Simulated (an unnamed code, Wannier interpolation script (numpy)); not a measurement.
# Spin Hall response of 1T TiSe2 monolayer, part 2 of 2

Wanted: a Wannier model of 1T TiSe2 monolayer with spin–orbit coupling and its spin Hall conductivity.

unnamed code; PBE, plane waves, spinors with spin–orbit coupling; Wannier interpolation.

So far. Step 5 (Topological invariants): The Z₂ index is 1: the filled bands are those of a quantum spin Hall system, with protected edge states across the direct gap. But these bands overlap the next ones in energy by 0.45 eV, so the system conducts: the index belongs to the lowest 44 bands, and no quantised response follows. Step 6 (The Wannier set): The run wrote the overlaps, projections and energies for the next step.

### 7. Sums over the zone

Level of this step: Wannier interpolation of PBE plane-wave DFT on spinors with spin-orbit coupling, PAW potentials; rigid bands, intrinsic parts (Wannier interpolation script (numpy)).

Now the model is summed over the zone. Several meshes show the convergence; the finer ones use the symmetry of the state to skip equivalent points.

A script picks the subspace from the projections, lowers the spread by a short descent, and takes spin and orbital operators from the orthonormalised projections. Pairs of states closer than 0.02 eV are damped in the spin and orbital sums (the key broadening serves the optics alone). Meshes are rounded to multiples of the Wannier mesh, and the results are averaged over the point group, which imposes its zeros and equalities. The tops of the windows are set anew from the energies on the Wannier mesh. The cell holds 16.2 Å along the normal, vacuum included. Logs give S/cm of that cell; tables and results give the sheet's conductance, and components with a current or field along the normal have no meaning.

The input, berry.in:

```
seed = w
model = projections
fermi_energy = 0.16276
temperature = 100
threads = 4
electrons = 16
meshes = 55 55 1  115 115 1  170 170 1
reduce_mesh = true
outer_window = -13.57 12.02
frozen_window = -13.57 3.16
subspace_iterations = 15
spread_steps = 150
start = atomic
broadening = 0.1
bands_file = bands.tsv
path = 0 0 0  0.5 0 0  0.33333333 0.33333333 0  0 0 0
check_window = 1.5
```

The run is started by

```bash
> python berry.py berry.in
```

The program printed:

```text
Wannier interpolation of Berry-phase quantities

 bands 80, functions 28, k-points 25 (5 5 1), neighbours 8
 states in the outer window: 46 to 50; frozen: 22 to 24
 subspace: Omega_I = 36.3684 A^2 after 15 iterations; least singular value of the projections 2.98e-01; spread descent 99 steps; share on the trial orbitals 0.9854
 total spread 42.8621 A^2
   n      centre (A)                     spread (A^2)
   1    0.0000    0.0000    8.1150     4.3991
   2    0.0000    0.0000    8.1150     4.3991
   3    0.0000    0.0000    8.1150     1.0844
   4    0.0000    0.0000    8.1150     1.0844
   5    0.0000    0.0000    8.1150     1.0286
   6    0.0000    0.0000    8.1150     1.0286
[...]
sums are averaged over 24 operations of the point group (12 with time reversal)
 Fermi level of the model for 16 electrons at 100 K: 0.2189 eV (+56 meV from the typed one)

 bands on the path within 1.5 eV of the Fermi level: miss against the run's own, r.m.s. 11.2 meV, largest 46 meV (682 levels)
 model ready after 2 s

 anomalous Hall conductivity at the Fermi level (S/cm)
   mesh            T = 0: yz          zx          xy    |  T: yz          zx          xy       seconds   points summed
   55   55    1          0.0         0.0         0.0  |         0.0         0.0         0.0       0.9      3025
  115  115    1          0.0         0.0         0.0  |         0.0         0.0         0.0       0.5      1400
  170  170    1          0.0         0.0         0.0  |         0.0         0.0         0.0       0.8      2850
 mesh 55 55 1: spin Hall z:xy x:yz y:zx      47.2       1.2       2.3; orbital    -254.1     -13.6    -433.0; Nernst   0.000   0.000   0.000
 mesh 115 115 1: spin Hall z:xy x:yz y:zx      52.4       1.1       2.3; orbital    -245.1     -13.6    -434.9; Nernst   0.000   0.000   0.000
 mesh 170 170 1: spin Hall z:xy x:yz y:zx      52.4       1.1       2.3; orbital    -245.3     -13.6    -435.0; Nernst   0.000   0.000   0.000
 largest part removed by the averaging on the shifted mesh 55 55 1 (noise of model and mesh): ahc 0, shc 1, ohc 19

 at the Fermi level, T = 100 K: states below 16.000, density of states 1.191 /eV a cell
[...]
plasma energies xx yy zz (eV):    1.593    1.593    0.000
[...]
spin Hall conductivity ((hbar/e) S/cm); rows current, columns field
   x         2.7        0.0        0.0
             0.0       -2.7        1.1
             0.0       -2.3        0.0
   y         0.0       -2.7       -1.1
            -2.7        0.0        0.0
             2.3        0.0        0.0
   z         0.0       52.4        0.0
           -52.4        0.0        0.0
             0.0        0.0        0.0
 orbital (atom-centred) Hall conductivity ((hbar/e) S/cm); rows current, columns field
   x      -204.3        0.0        0.0
             0.0      204.3      -13.6
             0.0      435.0        0.0
   y         0.0      204.3       13.6
           204.3        0.0        0.0
          -435.0        0.0        0.0
   z         0.0     -245.3        0.0
           245.3        0.0        0.0
             0.0        0.0        0.0
[...]
done after 4 s
```

It took 4.8 s on 4 threads of AMD EPYC 9R14 (Zen 4), shared host; peak memory 0.15 GiB; 11 s of CPU time.

Counting electrons on the dense mesh moves the Fermi energy by +56 meV from the typed one; the mesh and smearing of the self-consistent run and the miss of the model all enter. All sums of the script use the moved value.

The model follows the run's bands within 1.5 eV of the Fermi energy to 11 meV r.m.s. and 46 meV at worst, inside the 50 and 400 meV that were set as limits.

Wannier model against the run's bands. Electronic bands along the path, in eV, zero at the Fermi level of the self-consistent run; # counts the bands kept:

```tsv
point	#9	#10	#11	#12	#13	#14	#15	#16
Γ	0.35	0.35	0.49	0.49	0.49	0.49	0.66	0.66
0.47 of the way	-1.01	-1.01	-0.74	-0.74	0.36	0.36	1.44	1.44
M	-1.90	-1.90	-1.02	-1.02	0.01	0.01	1.38	1.38
0.47 of the way	-2.14	-2.14	-1.86	-1.86	0.67	0.67	1.44	1.44
K	-2.24	-2.24	-2.19	-2.19	1.15	1.15	1.45	1.45
0.53 of the way	-1.64	-1.64	-0.91	-0.91	0.69	0.69	1.23	1.23
Γ	0.35	0.35	0.49	0.49	0.49	0.49	0.66	0.66
```

The same for DFT:

```tsv
point	#9	#10	#11	#12	#13	#14	#15	#16
Γ	0.35	0.35	0.49	0.49	0.49	0.49	0.66	0.66
M	-1.86	-1.86	-1.01	-1.01	0.01	0.01	1.38	1.38
K	-2.23	-2.23	-2.20	-2.20	1.15	1.15	1.44	1.44
Γ	0.35	0.35	0.49	0.49	0.49	0.49	0.66	0.66
```

On the meshes from coarse to fine the spin Hall component z:xy at 100 K reads 0.198, 0.220 and 0.220 (hbar/e) e²/h. The last step changes it by under 1 %, so at the Fermi energy the sum has settled for this model.

T = 100 K, mesh [170, 170, 1]. Table of spin Hall conductivity, z:xy by shift of the Fermi energy, zero at the neutral filling:

shift of the Fermi energy (eV), spin Hall conductivity, z:xy ((hbar/e) e²/h) and a bar from the least value:
```
    -1.50      -0.33 #######
    -1.35      -0.12 ###########
    -1.20       0.24 ##################
    -1.05       0.57 ########################
    -0.95       0.24 ##################
    -0.80       0.15 ################
    -0.65       0.20 #################
    -0.50       0.22 #################
    -0.35       0.24 #################
    -0.20       0.26 ##################
    -0.05       0.24 #################
     0.00       0.22 #################
     0.05       0.17 ################
     0.20      -0.10 ###########
     0.35      -0.68 
     0.50      -0.69 
     0.65       0.91 ##############################
     0.80      -0.06 ############
     0.95      -0.10 ###########
     1.05      -0.07 ############
     1.20       0.03 #############
     1.35       0.11 ###############
     1.50      -0.35 ######
```

### 8. Size in conductance quanta

The log gives 52.4 (ħ/e) × S/cm for a cell 16.23 Å high. A sheet's conductance is that value times the height: 52.4 S/cm × 16.23×10⁻⁸ cm = 0.850×10⁻⁵ S. One quantum is e²/h = 3.874×10⁻⁵ S, so the sheet carries 0.220 (ħ/e) × e²/h, whatever the vacuum.

### 9. Summary of results

```json
{
  "spin Hall conductivity z:xy (spin:current,field) at 100 K": "0.22 (hbar/e) e²/h",
  "Wannier functions": "28, miss along the path 11 meV r.m.s. near the Fermi energy",
  "direct gap above the lowest 44 bands": "open",
  "Z₂ index of the sheet": "1"
}
```

The spin Hall conductivity z:xy is 0.22 (hbar/e) e²/h. The Z₂ index is 1: the filled bands are those of a quantum spin Hall system, with protected edge states across the direct gap. But these bands overlap the next ones in energy by 0.45 eV, so the system conducts: the index belongs to the lowest 44 bands, and no quantised response follows. Semilocal functionals can invert narrow gaps falsely. Only the intrinsic part is computed; wherever there are carriers, scattering adds side-jump and skew parts of either sign.

[Logs and program files are shortened in this print: banners, set-up blocks, solver, clock and traceback lines can be left out without a mark of their own.]

[Logs are printed without paths, hosts, clocks, repeated set-up lines and the standing remarks that a program may print on its own settings, such as how far it seeks lower states.]

[Hosts, paths, dates, database ids (printed as entryN), source tags and the programs' standing remarks are cut or masked in the printed files.]

[Where a cell is said to come from a database of computed structures, the database is the Materials Project.]

[Lattice constants of own cells that a recipe calls measured were typed without a cited source.]
